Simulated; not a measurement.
**Cs on Re(0001): change of the work function**

How does one ordered layer of Cs (fcc site) change the work function of Re(0001), and what dipole does each adsorbate carry?

Method: plane-wave DFT, r2SCAN, built-in PAW, in the first sound run; inputs show where later runs differ.

**1. Starting point**

The cell holds 4 atoms: 4 Re. Cell: a = 2.760 Å, b = 2.760 Å, c = 24.686 Å, α = 90.0°, β = 90.0°, γ = 60.0°. Vacuum lies along c.

**2. The clean slab**

The bare slab comes first, as the zero from which every change is counted. The two lowest layers are held at bulk places and the upper ones relax. The dipole correction removes the false field that a one-sided slab makes across the periodic vacuum, so each face gets a flat vacuum level of its own.

The input, input.yaml:

```yaml
crystal:
  lattice:
    - [2.76, 0.0, 0.0]
    - [1.38, 2.3902301144, 0.0]
    - [0.0, 0.0, 24.6861]
  atoms:
    - { symbol: Re, position: [0.6666666667, 0.6666666667, 0.3645776368] }
    - { symbol: Re, position: [0.0, 0.0, 0.4548592123] }
    - { symbol: Re, position: [0.6666666667, 0.6666666667, 0.5451407877] }
    - { symbol: Re, position: [0.0, 0.0, 0.6354223632] }
kpoints:
  mp_grid: { grid: [12, 12, 1] }
hamiltonian:
  xc: r2scan
scf:
  occupations: { method: fermi_dirac, width: 0.1 }
  convergence: { dr2_threshold: 1.0e-08 }
efield:
  axis: 3
  dipole_correction: true
  ramp_position: 0.97
  ramp_width: 0.06
relax:
  f_tol: 0.02
  max_steps: 60
  constraints: [{ sites: [0, 1] }]
output:
  write_potential: true
  write_density: true
  volumetric_format: npy
```

Command:

```sh
$ dft run input.yaml --threads 4 --pin off --max-ram 12288MiB --backend cpu --events-out ev --progress --plain --runs-dir out
```

Numbers of over 12 decimals in the logs are rounded to 6 here.

Output:

```text
Engine: dft, aarch64-unknown-linux-gnu
Pseudopotentials: kind: paw
Pseudopotential: Re, paw, valence charge 15, recommended cutoff 500 eV (meta_gga), Re.paw
Functional definition: r2SCAN
  parameter k0 = 0.174
  parameter k1 = 0.065
  parameter a1 = 4.9479
  exchange = r2scan_x(k0 = k0, k1 = k1, a1 = a1)
  correlation = r2scan_c
Crystal: 4 atoms, lattice volume = 162.855 Å³
Basis set: ecut = 500 eV, 3979 PW (Γ), exchange–correlation on 96×96×768 points (64 copies of the dense FFT grid, shifted against one another)
Bands: 36, of which v1, the nominal top of the filled ones, is band 30 counted from 1 (29 counted from 0)
Symmetry: 6 space group operations
k-points: 19 of 144 (time reversal used)
Non-local potential: Re, projectors of the file, l = 0: 3, l = 1: 2, l = 2: 2, l = 3: 1
PAW form: soft (Blöchl's): semilocal exchange-correlation on the pseudo side does not see the compensation charge
PAW frozen core: Re, regenerated for the run's functional (the file was generated under x = pbe(κ = 0.804, μ = 0.219515), c = pbe(β = 0.066725))
PAW one-centre angular grid: Re, 590 points (default); XC on 160 Gauss nodes
Initial density: superposition of atomic densities (neutral atoms: chi_scale 0, normalization atom), corrected by the library's trained network
Initial wavefunctions: pseudopotential atomic-orbital guess
Functional: x = r2scan, c = r2scan; τ floored in thin density (d = 2e-4 eV/Å³)
SCF iter   1: F=—  HF=-43520.773459 eV  |F-HF|=—  |Δ(HF+E_count)|=         —  Δρ=7.85e-3  dr2=5.24e-1  dr2_τ=2.99e-1  ethr=1.77e-3  p=0.000 e·Å  D=5.11e-14 V/Å  ΔV_dip=-0.00 eV  dr2_dipole=9.45e-8  V_vac-E_F(+/−)=5.34/5.34 eV  ⟨swp⟩=8.1  Hψ=3377  notcnv=0
efield: sawtooth ramp at fractional position 0.9700 (set: `efield.ramp_position`, or a place that a band, a saddle search or an elastic batch's reference lends), width 0.0600; the density the first Hamiltonian is built on has a dipole p = 0.000 e·Å; the dipole correction subtracts the counter field D = 5.11e-14 V/Å, which shifts the + side's vacuum level by -0.00 eV against the − side's; the planar-averaged density in the ramp window peaks in size at 8.6e-6 e/Å³
preconditioner: auto → LDOS  [metal: Δε(μ)=0.046 eV  Ē_g=5.184 eV  σ=0.100 eV  W_gap=0.11  n_scr=18 (ndim 8)  ℏωp=15.4 eV  f_vac=0.568  D(μ)=3.08/eV (n_scr^D=14)  β→1.0]
SCF iter   2: F=—  HF=-43520.822019 eV  |F-HF|=—  |Δ(HF+E_count)|=   4.86e-2  Δρ=3.12e-3  dr2=6.36e-2  dr2_τ=7.77e-3  ethr=8.73e-4  p=0.000 e·Å  D=1.11e-6 V/Å  ΔV_dip=-0.00 eV  dr2_dipole=4.10e-8  V_vac-E_F(+/−)=5.07/5.07 eV  ⟨swp⟩=2.2  Hψ=1147  notcnv=0
SCF iter   3: F=—  HF=-43520.821057 eV  |F-HF|=—  |Δ(HF+E_count)|=   9.62e-4  Δρ=1.21e-3  dr2=8.06e-3  dr2_τ=4.04e-4  ethr=1.06e-4  p=-0.000 e·Å  D=-5.19e-6 V/Å  ΔV_dip=0.00 eV  dr2_dipole=1.93e-9  V_vac-E_F(+/−)=5.17/5.17 eV  ⟨swp⟩=2.4  Hψ=1170  notcnv=0
SCF iter   4: F=—  HF=-43520.819744 eV  |F-HF|=—  |Δ(HF+E_count)|=   1.31e-3  Δρ=3.92e-4  dr2=3.64e-4  dr2_τ=4.08e-5  ethr=1.34e-5  p=-0.000 e·Å  D=-3.01e-6 V/Å  ΔV_dip=0.00 eV  dr2_dipole=1.30e-10  V_vac-E_F(+/−)=5.15/5.15 eV  ⟨swp⟩=2.4  Hψ=1078  notcnv=0
SCF iter   5: F=—  HF=-43520.819952 eV  |F-HF|=—  |Δ(HF+E_count)|=   2.07e-4  Δρ=1.09e-4  dr2=7.23e-5  dr2_τ=4.34e-6  ethr=6.07e-7  p=-0.000 e·Å  D=-7.28e-7 V/Å  ΔV_dip=0.00 eV  dr2_dipole=5.12e-11  V_vac-E_F(+/−)=5.15/5.15 eV  ⟨swp⟩=2.8  Hψ=1329  notcnv=0
SCF iter   6: F=—  HF=-43520.819963 eV  |F-HF|=—  |Δ(HF+E_count)|=   1.06e-5  Δρ=3.36e-5  dr2=3.59e-6  dr2_τ=1.85e-7  ethr=1.20e-7  p=-0.000 e·Å  D=-1.58e-7 V/Å  ΔV_dip=0.00 eV  dr2_dipole=2.27e-12  V_vac-E_F(+/−)=5.15/5.15 eV  ⟨swp⟩=2.3  Hψ=994  notcnv=0
SCF iter   7: F=—  HF=-43520.820226 eV  |F-HF|=—  |Δ(HF+E_count)|=   2.63e-4  Δρ=1.02e-5  dr2=4.05e-7  dr2_τ=2.37e-8  ethr=5.99e-9  p=-0.000 e·Å  D=-6.99e-8 V/Å  ΔV_dip=0.00 eV  dr2_dipole=4.35e-12  V_vac-E_F(+/−)=5.15/5.15 eV  ⟨swp⟩=3.0  Hψ=1185  notcnv=0
SCF iter   8: F=—  HF=-43520.820226 eV  |F-HF|=—  |Δ(HF+E_count)|=   1.12e-7  Δρ=2.46e-6  dr2=1.41e-8  dr2_τ=4.56e-9  ethr=6.74e-10  p=0.000 e·Å  D=3.13e-9 V/Å  ΔV_dip=-0.00 eV  dr2_dipole=1.51e-15  V_vac-E_F(+/−)=5.15/5.15 eV  ⟨swp⟩=2.7  Hψ=1240  notcnv=0
SCF iter   9: F=-43520.820226 eV  HF=-43520.820226 eV  |F-HF|=7.13e-10  |Δ(HF+E_count)|=   4.03e-9  Δρ=6.06e-7  dr2=7.54e-10  dr2_τ=1.57e-10  ethr=1.67e-11  p=0.000 e·Å  D=5.63e-9 V/Å  ΔV_dip=-0.00 eV  dr2_dipole=2.37e-14  V_vac-E_F(+/−)=5.15/5.15 eV  ⟨swp⟩=11.2  Hψ=5246  notcnv=0
SCF 1 converged in 9 iterations: F = -43520.820226 eV  dr2 = 7.54e-10
  greatest PAW one-centre occupation: 1.000 electrons in one spin orbital (limit 2), on the Re atom at site 1 (counted from 0), in its partial waves of l = 0
relax step   1: F+E_penalty+E_count = -43520.82022598 eV  Δ(F+E_penalty+E_count) = +0.000e0 eV  max|allowed force component| = 1.617e0 eV/Å  Δτ_max = 0.0000 Å  (9 SCF iters, accepted)
Initial density: handed on by an earlier stage of this run
Initial wavefunctions: those handed on with the density
iter 1 solved again at ethr=2.44e-3 eV; its pass at ethr=3.10e-3 eV (dr2=1.47e0 eV) is discarded
SCF iter   1: F=—  HF=-43519.777126 eV  |F-HF|=—  |Δ(HF+E_count)|=         —  Δρ=1.60e-2  dr2=1.51e0  dr2_τ=8.60e0  ethr=2.44e-3  p=0.000 e·Å  D=6.38e-8 V/Å  ΔV_dip=-0.00 eV  dr2_dipole=2.50e-7  V_vac-E_F(+/−)=5.21/5.21 eV  ⟨swp⟩=1.2  Hψ=3204  notcnv=0
efield: sawtooth ramp at fractional position 0.9700 (set: `efield.ramp_position`, or a place that a band, a saddle search or an elastic batch's reference lends), width 0.0600; the density the first Hamiltonian is built on has a dipole p = 0.000 e·Å; the dipole correction subtracts the counter field D = 6.38e-8 V/Å, which shifts the + side's vacuum level by -0.00 eV against the − side's; the planar-averaged density in the ramp window peaks in size at 1.5e-7 e/Å³
preconditioner: auto → LDOS  [metal: Δε(μ)=0.055 eV  Ē_g=5.443 eV  σ=0.100 eV  W_gap=0.14  n_scr=18 (ndim 8)  ℏωp=15.4 eV  f_vac=0.578  D(μ)=2.62/eV (n_scr^D=12)  β→1.0]
SCF iter   2: F=—  HF=-43520.991204 eV  |F-HF|=—  |Δ(HF+E_count)|=    1.21e0  Δρ=1.50e-2  dr2=1.62e0  dr2_τ=7.97e-2  ethr=2.44e-3  p=0.027 e·Å  D=3.04e-2 V/Å  ΔV_dip=-0.75 eV  dr2_dipole=2.46e-2  V_vac-E_F(+/−)=4.46/5.21 eV  ⟨swp⟩=3.1  Hψ=1580  notcnv=0  defer=1
SCF iter   3: F=—  HF=-43520.711336 eV  |F-HF|=—  |Δ(HF+E_count)|=   2.80e-1  Δρ=4.08e-3  dr2=1.45e-1  dr2_τ=2.40e-3  ethr=2.44e-3  p=0.017 e·Å  D=1.90e-2 V/Å  ΔV_dip=-0.47 eV  dr2_dipole=5.42e-2  V_vac-E_F(+/−)=4.79/5.26 eV  ⟨swp⟩=2.1  Hψ=1214  notcnv=0
[...]
efield: sawtooth ramp at fractional position 0.9700 (set: `efield.ramp_position`, or a place that a band, a saddle search or an elastic batch's reference lends), width 0.0600; the density the first Hamiltonian is built on has a dipole p = 0.009 e·Å; the dipole correction subtracts the counter field D = 1.03e-2 V/Å, which shifts the + side's vacuum level by -0.26 eV against the − side's; the planar-averaged density in the ramp window peaks in size at 1.6e-7 e/Å³
preconditioner: auto → LDOS  [metal: Δε(μ)=0.097 eV  Ē_g=5.254 eV  σ=0.100 eV  W_gap=0.24  n_scr=18 (ndim 8)  ℏωp=15.4 eV  f_vac=0.573  D(μ)=2.87/eV (n_scr^D=14)  β→1.0]
SCF iter   2: F=—  HF=-43520.935093 eV  |F-HF|=—  |Δ(HF+E_count)|=   4.84e-2  Δρ=1.65e-3  dr2=1.90e-2  dr2_τ=7.64e-4  ethr=5.43e-5  p=0.006 e·Å  D=6.13e-3 V/Å  ΔV_dip=-0.15 eV  dr2_dipole=3.65e-4  V_vac-E_F(+/−)=5.05/5.20 eV  ⟨swp⟩=3.4  Hψ=1525  notcnv=0
SCF iter   3: F=—  HF=-43520.932031 eV  |F-HF|=—  |Δ(HF+E_count)|=   3.06e-3  Δρ=4.27e-4  dr2=5.57e-4  dr2_τ=7.18e-5  ethr=3.16e-5  p=0.007 e·Å  D=7.81e-3 V/Å  ΔV_dip=-0.19 eV  dr2_dipole=9.36e-7  V_vac-E_F(+/−)=5.01/5.20 eV  ⟨swp⟩=2.0  Hψ=954  notcnv=0
SCF iter   4: F=—  HF=-43520.932146 eV  |F-HF|=—  |Δ(HF+E_count)|=   1.14e-4  Δρ=1.56e-4  dr2=6.03e-5  dr2_τ=3.84e-6  ethr=9.28e-7  p=0.007 e·Å  D=8.17e-3 V/Å  ΔV_dip=-0.20 eV  dr2_dipole=1.40e-6  V_vac-E_F(+/−)=5.00/5.20 eV  ⟨swp⟩=2.5  Hψ=1245  notcnv=0
SCF iter   5: F=—  HF=-43520.932167 eV  |F-HF|=—  |Δ(HF+E_count)|=   2.11e-5  Δρ=5.58e-5  dr2=1.93e-5  dr2_τ=1.40e-6  ethr=1.00e-7  p=0.007 e·Å  D=8.18e-3 V/Å  ΔV_dip=-0.20 eV  dr2_dipole=2.55e-6  V_vac-E_F(+/−)=4.99/5.20 eV  ⟨swp⟩=2.6  Hψ=1292  notcnv=0
SCF iter   6: F=—  HF=-43520.932163 eV  |F-HF|=—  |Δ(HF+E_count)|=   3.74e-6  Δρ=1.77e-5  dr2=6.80e-7  dr2_τ=9.16e-8  ethr=3.21e-8  p=0.007 e·Å  D=8.23e-3 V/Å  ΔV_dip=-0.20 eV  dr2_dipole=6.15e-8  V_vac-E_F(+/−)=4.99/5.20 eV  ⟨swp⟩=2.5  Hψ=1129  notcnv=0
SCF iter   7: F=—  HF=-43520.932424 eV  |F-HF|=—  |Δ(HF+E_count)|=   2.61e-4  Δρ=5.33e-6  dr2=7.37e-8  dr2_τ=7.81e-9  ethr=1.13e-9  p=0.007 e·Å  D=8.23e-3 V/Å  ΔV_dip=-0.20 eV  dr2_dipole=1.21e-8  V_vac-E_F(+/−)=4.99/5.20 eV  ⟨swp⟩=2.7  Hψ=1258  notcnv=0
SCF iter   8: F=-43520.932424 eV  HF=-43520.932424 eV  |F-HF|=2.18e-9  |Δ(HF+E_count)|=   3.98e-8  Δρ=1.58e-6  dr2=8.29e-9  dr2_τ=7.90e-10  ethr=1.67e-11  p=0.007 e·Å  D=8.24e-3 V/Å  ΔV_dip=-0.20 eV  dr2_dipole=3.60e-11  V_vac-E_F(+/−)=4.99/5.20 eV  ⟨swp⟩=11.9  Hψ=5503  notcnv=0
SCF 4 converged in 8 iterations: F = -43520.932424 eV  dr2 = 8.29e-9
relax step   4: F+E_penalty+E_count = -43520.93242387 eV  Δ(F+E_penalty+E_count) = -7.494e-3 eV  max|allowed force component| = 3.762e-3 eV/Å  Δτ_max = 0.0282 Å  (8 SCF iters, accepted)
NSCF: frozen V_eff on 19 k-points
the band table was solved once a step of the walk had ended and its energy, with any forces and stress, was formed, with the checks that follow a solve (3275 applications of the Hamiltonian). They found nothing against the state; the energy, forces and stress were not computed again (output.eigenvalues in the input reference)
iter 1 solved again at ethr=1.31e-11 eV; its pass at ethr=3.10e-3 eV (dr2=7.86e-9 eV) is discarded
SCF iter   1: F=—  HF=-43520.932424 eV  |F-HF|=—  |Δ(HF+E_count)|=         —  Δρ=1.58e-6  dr2=8.31e-9  dr2_τ=7.90e-10  ethr=1.31e-11  p=0.007 e·Å  D=8.24e-3 V/Å  ΔV_dip=-0.20 eV  dr2_dipole=3.60e-11  V_vac-E_F(+/−)=4.99/5.20 eV  ⟨swp⟩=1.0  Hψ=2487  notcnv=0
efield: sawtooth ramp at fractional position 0.9700 (kept from the solve that this one continues, or follows in the run), width 0.0600; the density the first Hamiltonian is built on has a dipole p = 0.007 e·Å; the dipole correction subtracts the counter field D = 8.24e-3 V/Å, which shifts the + side's vacuum level by -0.20 eV against the − side's; the planar-averaged density in the ramp window peaks in size at 1.8e-7 e/Å³
preconditioner: auto → LDOS  [metal: Δε(μ)=0.102 eV  Ē_g=5.262 eV  σ=0.100 eV  W_gap=0.25  n_scr=18 (ndim 8)  ℏωp=15.4 eV  f_vac=0.573  D(μ)=2.82/eV (n_scr^D=12)  β→1.0]
SCF iter   2: F=-43520.932424 eV  HF=-43520.932424 eV  |F-HF|=2.04e-9  |Δ(HF+E_count)|=   3.11e-9  Δρ=7.45e-7  dr2=3.29e-9  dr2_τ=1.99e-10  ethr=1.31e-11  p=0.007 e·Å  D=8.24e-3 V/Å  ΔV_dip=-0.20 eV  dr2_dipole=8.21e-11  V_vac-E_F(+/−)=4.99/5.20 eV  ⟨swp⟩=10.9  Hψ=5010  notcnv=0
SCF 5 converged in 2 iterations: F = -43520.932424 eV  dr2 = 3.29e-9
NSCF: frozen V_eff on 19 k-points
the band table was solved once a step of the walk had ended and its energy, with any forces and stress, was formed, with the checks that follow a solve (3201 applications of the Hamiltonian). They found nothing against the state; the energy, forces and stress were not computed again (output.eigenvalues in the input reference)
WARN: The output density's exchange-correlation potential varies sharply where the density is thin. Do not read a vacuum level from v_tot or v_xc, or from such a field of the output density. On a cell that repeats whose density bears no net charge and no dipole along the vacuum's axis use v_es (v_loc + v_h of the components); under efield.dipole_correction with no amplitude use v_es + v_field, which holds any externa [...]
SCF converged after 2 iterations
Free energy (F): -43520.932424 eV
Harris-Foulkes:  -43520.932424 eV  (|F-HF|=2.04e-9)
Internal energy: -43520.833250 eV  (E = F + TS)
E sigma→0 (E₀):  -43520.882837 eV
Entropy (-TS):   -0.099174 eV (-24.793 meV/atom)
Fermi energy:    5.405227 eV
Dipole field:    D = 0.008253 V/Å  (p = 0.007427 e·Å, saw-weighted, corrected)
Work function:   Φ+ = 4.9937 eV   Φ− = 5.1974 eV
Levels:          The Fermi level and band energies are counted from a zero that moves with the ramp; work functions are not
--- Per-component energies (eV) ---
  E_band       = -1442.169408
  E_kinetic    = 2158.533623
  E_local      = -88317.411903  (includes V_loc(G=0)·N_el)
  E_nonlocal   = 200.969649
  E_hartree    = 43184.635953
  E_xc         = -1542.824783
  E_vxc        = -1356.163621  (∫ρ·V_xc dr)
  E_paw        = -34757.264866  (= ΣΔE_a)
  E_vpaw       = -568.369561  (= ΣTr[D̂ρ^β])
  E_aug_tail   = -0.000137  (compensation charges beyond the density's cutoff)
  E_vtau       = 70.990566  (kinetic-family band-sum trace: ∫τ·v_τ [+ j·A + Jᵃ·Aᵃ] dr)
  E_efield     = 0.000031  (sawtooth field / dipole correction)
  E_vefield    = -0.000353  (∫n·V_field dr)
  E_ewald      = 35554.412668
  E_core_change = -1.883482  (= ΣΔE_core)
  E_smearing   = -0.099174  (= −TS)
  E_closure    = -0.000000  (closes the sum)
  Σ components = -43520.932424   (vs F -43520.932424, Δ=0.00e0)
--- Forces (eV/Å), atoms counted from 1 ---
  atom   1  Re     0.00000000     0.00000000     1.53404798
  atom   2  Re     0.00000000    -0.00000000    -1.52955947
  atom   3  Re     0.00000000     0.00000000    -0.00383172
  atom   4  Re     0.00000000    -0.00000000    -0.00065853
  max |Σ_I F_I| component: 1.73e-6 eV/Å
--- Band table (eV; the first three rows and the last of 19) ---
  k-point 0: bands = [... 26 lower, 3.9842, 4.2663, 4.2663, 4.4977, 4.4977, 5.1241, 6.0965, 6.3686, ... 2 higher]
  k-point 1: bands = [... 26 lower, 4.0619, 4.2544, 4.2908, 4.4851, 4.7187, 5.1082, 5.4638, 6.2436, ... 2 higher]
  k-point 2: bands = [... 26 lower, 4.2360, 4.4478, 4.6008, 4.7091, 5.0353, 5.1383, 5.3444, 6.2138, ... 2 higher]
  k-point 18: bands = [... 26 lower, 3.8245, 3.8279, 3.8338, 5.3031, 6.3477, 7.7803, 8.0765, 8.1674, ... 2 higher]
--- Relaxed structure (4 steps of the walk, 3 accepted, 0 SCFs on fresh bases) ---
  F+E_penalty+E_count = -43520.93242387 eV   max|allowed force component| = 3.762e-3 eV/Å
  atoms:
    - { symbol: Re, position: [0.666667, 0.666667, 0.3645776368] }
    - { symbol: Re, position: [0.0, 0.0, 0.4548592123] }
    - { symbol: Re, position: [0.666667, 0.666667, 0.548026] }
    - { symbol: Re, position: [5.254948632072747e-19, -1.0509897264145465e-18, 0.632673] }
```

Run time: 35 s. Hardware: 4 threads of Arm Neoverse V1, shared host; peak memory 0.89 GiB; 2.2 min of CPU time.

The steps of the relaxation:

| step | energy less that of the first step (eV) | largest force component (eV/Å) |
| --- | --- | --- |
| 1 | 0.0000 | 1.6165 |
| 2 | 0.1154 | 3.0599 |
| 3 | -0.1047 | 0.4781 |
| 4 | -0.1122 | 0.0038 |

Relaxation step 2 was tried and not accepted.

The run keeps the 6 symmetry operations that it works with, so distortions that break them were not tested.

The atoms that moved most (Å):

| atom | dx | dy | dz | length |
| --- | --- | --- | --- | --- |
| Re3 | 0.000 | 0.000 | 0.071 | 0.071 |
| Re4 | 0.000 | 0.000 | -0.068 | 0.068 |

The relaxed structure:

```cif
data_structure
_symmetry_space_group_name_H-M 'P 1'
_symmetry_Int_Tables_number 1
_cell_length_a 2.7600
_cell_length_b 2.7600
_cell_length_c 24.6861
_cell_angle_alpha 90.000
_cell_angle_beta 90.000
_cell_angle_gamma 60.000
_cell_volume 162.86
loop_
_atom_site_label
_atom_site_type_symbol
_atom_site_fract_x
_atom_site_fract_y
_atom_site_fract_z
_atom_site_occupancy
Re1 Re 0.66667 0.66667 0.36458 1
Re2 Re 0.00000 0.00000 0.45486 1
Re3 Re 0.66667 0.66667 0.54803 1
Re4 Re 0.00000 0.00000 0.63267 1
```

This step gave:

```
energy at zero smearing        : -43520.8828 eV
work function, upper face      : 4.994 eV
work function, lower face      : 5.197 eV
dipole along the normal        : 0.007427 e·Å
step between the vacuum levels : -0.2037 eV
```

Running mean over 2.2287 Å of the planar mean; the ramp of the sawtooth is left out. Table of electron's electrostatic potential energy less the Fermi level by z:

| z (Å) | electron's electrostatic potential energy less the Fermi level (eV) |
| --- | --- |
| 3.0 | 5.20 |
| 3.5 | 5.20 |
| 4.0 | 5.20 |
| 4.5 | 5.19 |
| 5.0 | 5.19 |
| 5.5 | 5.16 |
| 6.0 | 5.08 |
| 6.5 | 4.77 |
| 7.0 | 3.71 |
| 7.5 | 0.167 |
| 8.0 | -5.96 |
| 8.5 | -11.1 |
| 9.0 | -12.8 |
| 9.5 | -13.0 |
| 10.0 | -13.1 |
| 10.5 | -13.1 |
| 11.0 | -13.2 |
| 11.5 | -13.0 |
| 12.0 | -12.6 |
| 12.5 | -12.4 |
| 13.0 | -12.8 |
| 13.5 | -13.3 |
| 14.0 | -14.1 |
| 14.5 | -14.7 |
| 15.0 | -14.3 |
| 15.5 | -13.2 |
| 16.0 | -11.8 |
| 16.5 | -7.46 |
| 17.0 | -1.23 |
| 17.5 | 3.05 |
| 18.0 | 4.45 |
| 18.5 | 4.84 |
| 19.0 | 4.95 |
| 19.5 | 4.98 |
| 20.0 | 4.99 |
| 20.5 | 4.99 |
| 21.0 | 4.99 |
| 21.5 | 4.99 |

The relaxation took 4 steps and lowered the energy by 0.11 eV; the largest force on the free atoms ends at 0.0038 eV/Å.

The work function of the upper face is 4.99 eV.

(Continued in part 2 of 4.)

[Logs are printed without paths, hosts, clocks, repeated set-up lines and the standing remarks that a program may print on its own settings, such as how far it seeks lower states.]

[Hosts, paths, dates, database ids (printed as entryN), source tags and the programs' standing remarks are cut or masked in the printed files.]

[Maps of the electrostatic potential energy from the program leave out the sawtooth potential of an applied field or a dipole correction, so their vacuum need not be flat; planar profiles and work functions include it.]
